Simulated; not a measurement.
# Sb chain started as a zigzag: period, moment and channels by functional, part 3 of 4

Wanted: the relaxed geometry and the open channels of the Sb chain started as a zigzag, by several methods.

DFT PBE, plane waves, PAW; relaxation of a chain's period (the session's first sound run).

So far, conductance of the lead as this run defines it (G₀): step 3 (bands of the perfect wire, level PBE, cutoff 420 eV) 1.00; step 5 (PBEsol, another cell) 1.00.

## 7. The perfect wire, level r2SCAN, cutoff 500 eV

This step: DFT r2SCAN, plane waves, PAW; channels and complex bands of a perfect chain.

The channels are counted again under r2SCAN, at the period that it gave. Its window is narrower, to save time.

input.yaml reads:

```yaml
crystal:
  lattice:
    - [9.0, 0.0, 0.0]
    - [0.0, 7.5, 0.0]
    - [0.0, 0.0, 3.9552864792]
  atoms:
    - { symbol: Sb, position: [0.395983737, 0.5, 0.0] }
    - { symbol: Sb, position: [0.604016263, 0.5, 0.5] }
kpoints:
  mp_grid: { grid: [1, 1, 21] }
  band_path: { path: ["Γ", Z], npoints: 60 }
scf:
  occupations: { method: fermi_dirac, width: 0.05 }
hamiltonian:
  xc: r2scan
output:
  transmission:
    e_range: [-0.7, 0.7]
    de: 0.035
    kmesh: [1, 1]
    reduced_basis: true
    leads: [[0, 0]]
  dos: { projected: true, e_range: [-6, 4] }
```

On the command line:

```sh
$ dft run input.yaml --threads 4 --pin off --max-ram 8192MiB --backend cpu --events-out ev --progress --plain --runs-dir out
```

Numbers of over 12 decimals in the logs are rounded to 6 here.

The log of the run:

```text
[...]
Crystal: 2 atoms, lattice volume = 266.982 Å³
Basis set: ecut = 500 eV, 6793 PW (Γ), exchange–correlation on 288×240×120 points (64 copies of the dense FFT grid, shifted against one another)
Bands: 19, of which v1, the nominal top of the filled ones, is band 15 counted from 1 (14 counted from 0)
Symmetry: 8 space group operations
[...]
k-points: 11 of 21
[...]
k-point 10: bands = [... 11 lower, -10.2659, -4.2148, -3.9314, -1.8423, -1.5134, 1.5722, 1.9392, 4.6725]
--- Transmission ---
  basis      : 711 plane waves across, 6 finite elements along
  points     : 1, standing for a mesh of 1 x 1
[...]
crystal 0  : Sb2, at the sites [0, 0], period 3.9553 Å: whole cells are its period
[...]
filled         : 1.5 meV under the level at which it is neutral
    channels       : 1.000000e0 a spin
[...]
[key lines of the parts left out:]
SCF converged after 6 iterations
Free energy (F): -12997.012115 eV
Fermi energy:    -1.677861 eV
```

Run time: 36 s. Hardware: 4 threads of Arm Neoverse V2, shared host; peak memory 1.1 GiB.

At the computed energy nearest the Fermi level there are 1 channel a spin, and the thermal average gives 1.000 G₀.

## 8. Relaxation of atoms and period

This step: DFT LDA, plane waves, PAW; relaxation of a chain's period.

The relaxation is repeated under another functional. LDA has no gradient terms and tends to overbind, so it marks the short end of the likely bond lengths.

input.yaml reads:

```yaml
crystal:
  lattice:
    - [9.0, 0.0, 0.0]
    - [0.0, 7.5, 0.0]
    - [0.0, 0.0, 4.6637291855]
  atoms:
    - { symbol: Sb, position: [0.431118089, 0.5, 0.0], spin: 0.3 }
    - { symbol: Sb, position: [0.568881911, 0.5, 0.5], spin: 0.3 }
magnetization:
  spin_polarized: true
kpoints:
  mp_grid: { grid: [1, 1, 18] }
scf:
  occupations: { method: fermi_dirac, width: 0.05 }
hamiltonian:
  xc: lda
relax:
  cell: { fix: [a, b, alpha, beta, gamma] }
  max_steps: 60
```

The log of the run:

```text
[...]
Crystal: 2 atoms, lattice volume = 314.802 Å³
Basis set: ecut = 420 eV, 6133 PW (Γ)
Bands: 20, of which v1, the nominal top of the filled ones, is band 15 counted from 1 (14 counted from 0)
Symmetry: 8 space group operations
[...]
k-points: 10 of 18
[...]
Starting moments: Σ|m| = 0.6 μB on 2 of 2 sites
[...]
-0.000000       0.202408      -0.000000
        0.000000      -0.000000      -0.005583
  P = ⅓ Tr σ = 0.0180 GPa (0.180 kbar)
--- Relaxed structure (8 steps of the walk, 8 accepted, 1 SCFs on fresh bases) ---
[...]
cell:  # Å, volume = 261.9146 Å³
    - [9.0, 0, 0]
    - [0, 7.5, 0]
    - [0, 0, 3.880216]
  atoms:
    - { symbol: Sb, position: [0.395975, 0.500000, 0] }
    - { symbol: Sb, position: [0.604025, 0.500000, 0.5] }
[key lines of the parts left out:]
SCF converged after 6 iterations
Magnetization: 0.0000 μB (15.0000 up, 15.0000 down)
Free energy (F): -12669.910226 eV
Fermi energy:    -1.656810 eV
```

It took 29 s on 4 threads; peak memory 0.57 GiB.

The steps of the relaxation:

```tsv
step	energy less that of the first step (eV)	largest force component (eV/Å)	pressure (GPa)	volume (Å³)
1	0.0000	1.0807	0.39	314.80
2	-0.3570	0.1761	-0.87	310.93
3	-0.4278	1.6697	-1.64	295.46
4	-0.7263	0.6416	-0.98	286.87
5	-0.8846	0.4718	-0.54	271.13
6	-0.9161	0.2356	0.29	258.48
7	-0.9222	0.0146	0.00	262.25
8	-0.9223	0.0000	0.02	261.91
9*	-0.9207	0.0007	0.02	261.91
```

Relaxation steps marked * repeat the geometry before them on a plane-wave basis chosen anew for their cell, so energy and pressure can jump there.

The run keeps the 8 symmetry operations that it works with, so distortions that break them were not tested.

```tsv
cell as run	before	after	change
c (Å)	4.664	3.880	-16.8 %
```

The atoms that moved most (Å, along periodic axes as changes of fractional coordinates times the final cell, across vacuum about the mean position):

```tsv
atom	dx	dy	dz	length
Sb1	-0.316	0.000	0.000	0.316
Sb2	0.316	0.000	0.000	0.316
```

The relaxed structure:

```xyz
2
Lattice="9.0000 0.0000 0.0000 0.0000 7.5000 0.0000 0.0000 0.0000 3.8802" Properties=species:S:1:pos:R:3
Sb    3.5638    3.7500    0.0000
Sb    5.4362    3.7500    1.9401
```

The cell's length comes to 3.880 Å, -2.4 % against the first run, with no moment. That is -17 % against the start, more than a small adjustment.

The cell shrank by 16.8 % in its periodic edges. From the first step to the last the energy fell by 0.921 eV, across changes of basis, and the largest move was 0.32 Å (Sb1 and 1 other atom alike).

## 9. The perfect wire, level LDA, cutoff 420 eV

This step: DFT LDA, plane waves, PAW; channels and complex bands of a perfect chain.

The channels are counted again under LDA, at the period that it gave.

input.yaml reads:

```yaml
crystal:
  lattice:
    - [9.0, 0.0, 0.0]
    - [0.0, 7.5, 0.0]
    - [0.0, 0.0, 3.8802162947]
  atoms:
    - { symbol: Sb, position: [0.395975036, 0.5, 0.0] }
    - { symbol: Sb, position: [0.604024964, 0.5, 0.5] }
kpoints:
  mp_grid: { grid: [1, 1, 21] }
  band_path: { path: ["Γ", Z], npoints: 60 }
scf:
  occupations: { method: fermi_dirac, width: 0.05 }
hamiltonian:
  xc: lda
output:
  transmission:
    e_range: [-2, 2]
    de: 0.035
    kmesh: [1, 1]
    reduced_basis: true
    leads: [[0, 0]]
  dos: { projected: true, e_range: [-6, 4] }
```

The log of the run:

```text
[...]
Crystal: 2 atoms, lattice volume = 261.915 Å³
Basis set: ecut = 420 eV, 5111 PW (Γ)
Bands: 19, of which v1, the nominal top of the filled ones, is band 15 counted from 1 (14 counted from 0)
Symmetry: 8 space group operations
[...]
k-points: 11 of 21
[...]
k-point 10: bands = [... 11 lower, -10.0603, -4.1622, -3.8728, -1.8172, -1.4973, 1.2045, 1.5809, 4.1642]
--- Transmission ---
  basis      : 595 plane waves across, 5 finite elements along
  points     : 1, standing for a mesh of 1 x 1
[...]
crystal 0  : Sb2, at the sites [0, 0], period 3.8802 Å: whole cells are its period
[...]
filled         : 0.3 meV under the level at which it is neutral
    channels       : 1.000000e0 a spin
[...]
[key lines of the parts left out:]
SCF converged after 6 iterations
Free energy (F): -12669.912761 eV
Fermi energy:    -1.657261 eV
```

The job ended after 30 s (4 threads; peak memory 0.62 GiB).

The open channels of the lead, one spin by energy, zero at the Fermi level:

energy (eV), open channels of the lead, one spin and a bar:
```
    -2.00       3.00 ##############################
    -1.90       3.00 ##############################
    -1.79       3.00 ##############################
    -1.69       3.00 ##############################
    -1.58       3.00 ##############################
    -1.48       3.00 ##############################
    -1.37       3.00 ##############################
    -1.23       3.00 ##############################
    -1.12       3.00 ##############################
    -1.02       3.00 ##############################
    -0.92       3.00 ##############################
    -0.81       2.00 ####################
    -0.70       2.00 ####################
    -0.60       1.00 ##########
    -0.49       1.00 ##########
    -0.39       1.00 ##########
    -0.28       1.00 ##########
    -0.18       1.00 ##########
    -0.07       1.00 ##########
    -0.01       1.00 ##########
     0.07       1.00 ##########
     0.17       1.00 ##########
     0.28       1.00 ##########
     0.38       1.00 ##########
     0.48       1.00 ##########
     0.59       1.00 ##########
     0.69       1.00 ##########
     0.80       1.00 ##########
     0.91       1.00 ##########
     1.01       1.00 ##########
     1.11       1.00 ##########
     1.22       1.00 ##########
     1.36       0.00 
     1.47       0.00 
     1.57       0.00 
     1.68       0.00 
     1.78       0.00 
     1.89       0.00 
     1.99       0.00
```

At the computed energy nearest the Fermi level there are 1 channel a spin, and the thermal average gives 1.00 G₀.

## 10. Comparing the runs

Times are for 4 threads of Arm Neoverse V2, shared host. The runs compared:

```tsv
no.	level	conductance of the lead as this run defines it (G₀)	time	memory (GiB)
1	PBE	1.000	28 s	0.65
2	PBEsol	1.000	28 s	0.63
3	r2SCAN	0.9999	36 s	1.1
4	LDA	1.000	30 s	0.62
```

## 11. The relaxed wire, cutoff 1088.46 eV

This step: DFT PBE, plane waves, norm-conserving; relaxation of a chain's period.

The same functional on other atomic datasets tests how far the result hangs on the treatment of the cores. Against the first PBE run of this kind, the cutoff is 1088.46 eV against 420.

input.yaml reads:

```yaml
crystal:
  lattice:
    - [9.0, 0.0, 0.0]
    - [0.0, 7.5, 0.0]
    - [0.0, 0.0, 4.6637291855]
  atoms:
    - { symbol: Sb, position: [0.431118089, 0.5, 0.0], spin: 0.3 }
    - { symbol: Sb, position: [0.568881911, 0.5, 0.5], spin: 0.3 }
magnetization:
  spin_polarized: true
kpoints:
  mp_grid: { grid: [1, 1, 18] }
scf:
  occupations: { method: fermi_dirac, width: 0.05 }
hamiltonian:
  xc: pbe
  pseudopotentials: { kind: nc, accuracy: standard }
relax:
  cell: { fix: [a, b, alpha, beta, gamma] }
  max_steps: 60
```

The log of the run:

```text
[...]
Crystal: 2 atoms, lattice volume = 314.802 Å³
Basis set: ecut = 1088.45545 eV, 25705 PW (Γ), exchange–correlation on 200×162×108 points (8 copies of the dense FFT grid, shifted against one another)
Bands: 20, of which v1, the nominal top of the filled ones, is band 15 counted from 1 (14 counted from 0)
Symmetry: 8 space group operations
[...]
0.000000       0.210758      -0.000000
        0.000000      -0.000000      -0.023595
  P = ⅓ Tr σ = 0.0190 GPa (0.190 kbar)
--- Relaxed structure (7 steps of the walk, 7 accepted, 1 SCFs on fresh bases) ---
[...]
cell:  # Å, volume = 268.5644 Å³
    - [9.0, 0, 0]
    - [0, 7.5, 0]
    - [0, 0, 3.978732]
  atoms:
    - { symbol: Sb, position: [0.394743, 0.5, 0] }
    - { symbol: Sb, position: [0.605257, 0.5, 0.500000] }
[key lines of the parts left out:]
SCF converged after 5 iterations
Magnetization: 0.0000 μB (15.0000 up, 15.0000 down)
Free energy (F): -4947.668879 eV
Fermi energy:    -1.415974 eV
```

The job ended after 1.7 min (4 threads; peak memory 1.5 GiB; 5.3 min of CPU time).

The cell's length comes to 3.979 Å, +0.1 % against the first run, with no moment. That is -15 % against the start, more than a small adjustment.

## 12. The relaxed wire

This step: DFT PBE, plane waves, PAW; relaxation of a chain's period.

No moment formed, so a run without spin should agree; this checks it and saves time.

input.yaml, the sections that differ from step 11:

```yaml
crystal:
  lattice:
    - [9.0, 0.0, 0.0]
    - [0.0, 7.5, 0.0]
    - [0.0, 0.0, 4.6637291855]
  atoms:
    - { symbol: Sb, position: [0.431118089, 0.5, 0.0] }
    - { symbol: Sb, position: [0.568881911, 0.5, 0.5] }
hamiltonian:
  xc: pbe
# kpoints, scf, relax: as in step 11
# magnetization: removed
```

The log of the run:

```text
[...]
Crystal: 2 atoms, lattice volume = 314.802 Å³
Basis set: ecut = 420 eV, 6133 PW (Γ), exchange–correlation on 128×108×64 points (8 copies of the dense FFT grid, shifted against one another)
Bands: 19, of which v1, the nominal top of the filled ones, is band 15 counted from 1 (14 counted from 0)
Symmetry: 8 space group operations
[...]
k-points: 10 of 18
[...]
-0.129679      -0.000000       0.000000
       -0.000000       0.211841       0.000000
        0.000000       0.000000      -0.006004
  P = ⅓ Tr σ = 0.0254 GPa (0.254 kbar)
--- Relaxed structure (7 steps of the walk, 7 accepted, 1 SCFs on fresh bases) ---
[...]
cell:  # Å, volume = 268.3242 Å³
    - [9.0, 0, 0]
    - [0, 7.5, 0]
    - [0, 0, 3.975174]
  atoms:
    - { symbol: Sb, position: [0.394773, 0.5, 0.0] }
    - { symbol: Sb, position: [0.605227, 0.5, 0.500000] }
[key lines of the parts left out:]
SCF converged after 6 iterations
Free energy (F): -12967.853239 eV
Fermi energy:    -1.500260 eV
```

It took 13 s on 4 threads; peak memory 0.54 GiB.

The cell's length comes to 3.975 Å, +0.0 % against the first run, with spin left out. That is -15 % against the start, more than a small adjustment.

## 13. The series together

Times are for 4 threads of Arm Neoverse V2, shared host. Results by setting:

```tsv
no.	level	cell length along the wire (Å)	time	memory (GiB)
1	PBE	3.975	25 s	0.61
2	PBEsol	3.914	28 s	0.6
3	r2SCAN	3.955	1.9 min	1.3
4	LDA	3.880	29 s	0.57
5	PBE, NC files	3.979	1.7 min	1.5
6	PBE, no spin	3.975	13 s	0.54
```

## 14. With spin-orbit coupling

This step: DFT PBE, plane waves, fully relativistic PAW; channels of a perfect chain with spin-orbit coupling.

Spin-orbit coupling mixes the spins and splits bands that cross or touch without it, so it can open or close channels. Fully relativistic datasets take the place of the scalar ones. The window is narrow, since spinor matrices are twice as large.

input.yaml reads:

```yaml
crystal:
  lattice:
    - [9.0, 0.0, 0.0]
    - [0.0, 7.5, 0.0]
    - [0.0, 0.0, 3.9751723224]
  atoms:
    - { symbol: Sb, position: [0.394772086, 0.5, 0.0] }
    - { symbol: Sb, position: [0.605227914, 0.5, 0.5] }
kpoints:
  mp_grid: { grid: [1, 1, 21] }
  band_path: { path: ["Γ", Z], npoints: 60 }
scf:
  occupations: { method: fermi_dirac, width: 0.05 }
hamiltonian:
  xc: pbe
  pseudopotentials: { kind: paw_fr }
output:
  transmission:
    e_range: [-0.42, 0.42]
    de: 0.035
    kmesh: [1, 1]
    reduced_basis: false
    leads: [[0, 0]]
magnetization:
  noncollinear: true
  spin_orbit: true
```

The log of the run:

```text
[...]
non-collinear run that drives no moment, with spin-orbit: no starting moment large enough to seed its density (crystal.atoms[].spin), no starting occupations that ask for one, no magnetisation constraint and no magnetic field, so the semilocal B_xc is pinned to zero
Crystal: 2 atoms, lattice volume = 268.324 Å³
Basis set: ecut = 420 eV, 5267 PW (Γ)
Bands: 38, of which v1, the nominal top of the filled ones, is band 30 counted from 1 (29 counted from 0)
Symmetry: 8 space group operations + 8 with time reversal
[...]
k-points: 11 of 21
Projection manifold: j_resolved (fully-relativistic pseudo-atomic orbitals)
[...]
SCF iter   1: F=—  HF=-12972.824335 eV  |F-HF|=—  |Δ(HF+E_count)|=         —  Δρ=9.97e-3  dr2=3.77e-1  dr2_m=0.00e0 (ungated)  ethr=1.23e-3  |M|=0.00e0 ∫|m|=0.00e0 μB  |m|>n=0.0e0 m-floor=0.0e0 τ_xc=0.0e0  β_m=0.30  ⟨swp⟩=1.3  Hψ=1599  notcnv=0
[...]
spin=Noncollinear: Resta preconditioning applied to the charge; magnetization (m_x, m_y, m_z) channels mix plain (no charge-response kernel on spin).
SCF iter   2: F=—  HF=-12972.763128 eV  |F-HF|=—  |Δ(HF+E_count)|=   6.12e-2  Δρ=7.08e-3  dr2=1.81e-1  dr2_m=0.00e0 (ungated)  ethr=1.23e-3  |M|=0.00e0 ∫|m|=0.00e0 μB  |m|>n=0.0e0 m-floor=0.0e0 τ_xc=0.0e0  β_m=0.64  ⟨swp⟩=2.5  Hψ=245  notcnv=0
[...]
SCF iter   7: F=-12972.716884 eV  HF=-12972.716884 eV  |F-HF|=1.44e-8  |Δ(HF+E_count)|=   9.20e-8  Δρ=2.46e-6  dr2=1.19e-8  dr2_m=0.00e0 (ungated)  ethr=3.33e-10  |M|=0.00e0 ∫|m|=0.00e0 μB  |m|>n=0.0e0 m-floor=0.0e0 τ_xc=0.0e0  ⟨swp⟩=9.2  Hψ=763  notcnv=0
SCF 1 converged in 7 iterations: F = -12972.716884 eV  dr2 = 1.19e-8
[...]
transmission: 5 of 5 steps passed
SCF converged after 7 iterations
Magnetization: |M| = 0.0000 μB,  M = (+0.0000, +0.0000, +0.0000) μB
Absolute magnetization: 0.0000 μB (∫|m|)
  site 0: m = (+0.0000, +0.0000, +0.0000) μB, |m| = 0.0000 μB  (R = 1.13 Å)
  site 1: m = (+0.0000, +0.0000, +0.0000) μB, |m| = 0.0000 μB  (R = 1.13 Å)
Free energy (F): -12972.716884 eV
[...]
Internal energy: -12972.713144 eV  (E = F + TS)
E sigma→0 (E₀):  -12972.715014 eV
Entropy (-TS):   -0.003740 eV (-1.870 meV/atom)
Fermi energy:    -1.491864 eV
[...]
--- Band table (eV; the first three rows and the last of 11) ---
  k-point 0: bands = [... 26 lower, -2.5681, -2.5681, -2.0435, -2.0435, -0.1214, -0.1214, 0.7654, 0.7654, ... 4 higher]
  k-point 1: bands = [... 26 lower, -2.6427, -2.6427, -2.1347, -2.1347, -0.1280, -0.1280, 0.9740, 0.9740, ... 4 higher]
  k-point 2: bands = [... 26 lower, -2.9163, -2.9163, -2.2476, -2.2476, -0.1398, -0.1398, 1.4539, 1.4539, ... 4 higher]
  k-point 10: bands = [... 26 lower, -3.6855, -3.6855, -1.6404, -1.6404, -1.3433, -1.3433, 1.3405, 1.3405, ... 4 higher]
--- Transmission ---
  basis      : 595 plane waves across, 5 finite elements along
  points     : 1, standing for a mesh of 1 x 1
[...]
crystal 0  : Sb2, at the sites [0, 0], period 3.9752 Å: whole cells are its period
[...]
filled         : 1.6 meV under the level at which it is neutral
    channels       : 2.000000e0 of both spins
[...]
```

Run time: 15 min. Hardware: 4 threads; peak memory 5.3 GiB.

Numbers from this step:

| Quantity | Value |
| --- | --- |
| energy at zero smearing | -12972.7150 eV |
| conductance of the lead as this run defines it | 0.9999 G₀ |
| channels at the energy nearest the Fermi level, both spins | 2 |

The open channels of the lead, both spins stays at 2 for energy from -0.42 to 0.42 eV.

The slowest values at each energy, most degenerate partners merged, listed up to 1.5 1/Å. Im kz of the slowest decaying states against energy, zero at the Fermi level:

```tsv
energy (eV)	decay 1 (Å⁻¹)	decay 2 (Å⁻¹)	decay 3 (Å⁻¹)	decay 4 (Å⁻¹)
-0.420	0.0730	0.282	0.867	1.03
-0.385	0.0804	0.286	0.861	1.03
-0.350	0.0866	0.289	0.855	1.02
-0.315	0.0921	0.293	0.849	1.02
-0.280	0.0969	0.296	0.843	1.01
-0.245	0.101	0.298	0.837	1.01
-0.210	0.105	0.301	0.831	1.00
-0.175	0.109	0.303	0.825	0.999
-0.140	0.112	0.305	0.819	0.995
-0.105	0.115	0.306	0.812	0.990
-0.070	0.118	0.308	0.806	0.985
-0.035	0.120	0.309	0.799	0.980
0.000	0.123	0.310	0.793	0.976
0.035	0.125	0.311	0.786	0.971
0.070	0.127	0.311	0.311	0.779
0.105	0.129	0.312	0.772	0.961
0.140	0.130	0.312	0.765	0.956
0.175	0.132	0.312	0.758	0.951
0.210	0.133	0.312	0.751	0.946
0.245	0.135	0.312	0.744	0.941
0.280	0.136	0.312	0.736	0.936
0.315	0.137	0.312	0.728	0.931
0.350	0.138	0.311	0.721	0.926
0.385	0.139	0.311	0.713	0.921
0.420	0.140	0.310	0.705	0.916
```

The electronic bands at the labelled points (eV, zero at the Fermi level):

```tsv
point	band 25	band 26	band 27	band 28	band 29	band 30	band 31	band 32
Γ	-1.93	-1.93	-1.08	-1.08	-0.55	-0.55	1.37	1.37
halfway	-2.64	-2.64	-1.41	-1.41	-0.96	-0.96	1.20	1.20
Z	-2.33	-2.33	-2.33	-2.33	0.00	0.00	0.00	0.00
```

At the computed energy nearest the Fermi level there are 2 spinor channels, and the thermal average gives 1.000 G₀.

(Continued in part 4 of 4.)

[Logs are printed without paths, hosts, clocks, repeated set-up lines and the standing remarks that a program may print on its own settings, such as how far it seeks lower states.]

[Hosts, paths, dates, database ids (printed as entryN), source tags and the programs' standing remarks are cut or masked in the printed files.]
